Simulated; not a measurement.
Records of electronic-structure calculations.

### (BP)1(GaN)2 [001] superlattice, started as zinc blende: phonons and vibrational spectra

Symmetry: Imm2, No. 44, orthorhombic system. Conventional cell: a = 3.098 Å, b = 3.216 Å, c = 13.970 Å, α = 90.00°, β = 90.00°, γ = 90.00°. Nearest to B lie 2 N at 1.76 Å and 2 P at 1.95 Å. Nearest to Ga lie 2 N at 1.95 Å and 2 P at 2.27 Å. Nearest to Ga lie 4 N at 1.94 to 1.96 Å. N has 4 Ga at 1.94 to 1.95 Å nearest. Nearest to N lie 2 B at 1.76 Å and 2 Ga at 1.96 Å. Nearest to P lie 2 B at 1.95 Å and 2 Ga at 2.27 Å. Farther neighbours and most contacts between anions are not listed.

```
B Ga N P
1.0
     2.27434    2.27434    0.00000
    -2.19091    2.19091    0.00000
     2.23263    0.04172    6.98505
B Ga N P
1 2 2 1
Direct
  0.01702 0.98298 0.96597
  0.31938 0.68062 0.36123
  0.65701 0.34299 0.68598
  0.74088 0.75912 0.51824
  0.07731 0.42269 0.84538
  0.43840 0.06160 0.12319
```

```
method                                                  : DFT PBEsol, scalar-relativistic, plane waves, PAW
program                                                 : unnamed code
settings of one run                                     : cutoff 420 eV, 12×12×12 k-mesh, Methfessel-Paxton occupations, smearing width 0.2 eV
cost                                                    : 4 runs, 8.3 min in all on 8 threads of Arm Neoverse V2, shared host (the runs of this entry)
notes                                                   : The structure was built from a prototype and need not be the compound’s stable phase. The program’s warnings: symmetry narrowed by fft grid. With no gap, or one that is small against the smearing, the frequencies hang on the k mesh and the smearing, most of all near Kohn anomalies. The starting cell was built on a prototype and not taken from a measurement, so the phase need not exist. These are harmonic frequencies at zero temperature: anharmonic shifts, linewidths and thermal expansion are left out.
space group after relaxation (within 0.01 Å)            : Imm2
volume per atom                                         : 11.6 Å³
electronic character                                    : no gap on this mesh
highest optical mode at the zone centre (no LO-TO term) : 802 cm⁻¹
lowest optical zone-centre mode                         : -303 cm⁻¹
imaginary modes at Γ (the only wavevector solved)       : yes
```

A zone-centre mode is imaginary (302.6i cm⁻¹), so this structure is not a minimum of the energy. The optical modes at Γ span -303 to 802 cm⁻¹ (negative means imaginary).

[Logs are printed without paths, hosts, clocks, repeated set-up lines and the standing remarks that a program may print on its own settings, such as how far it seeks lower states.]

[Hosts, paths, dates, database ids (printed as entryN), source tags and the programs' standing remarks are cut or masked in the printed files.]
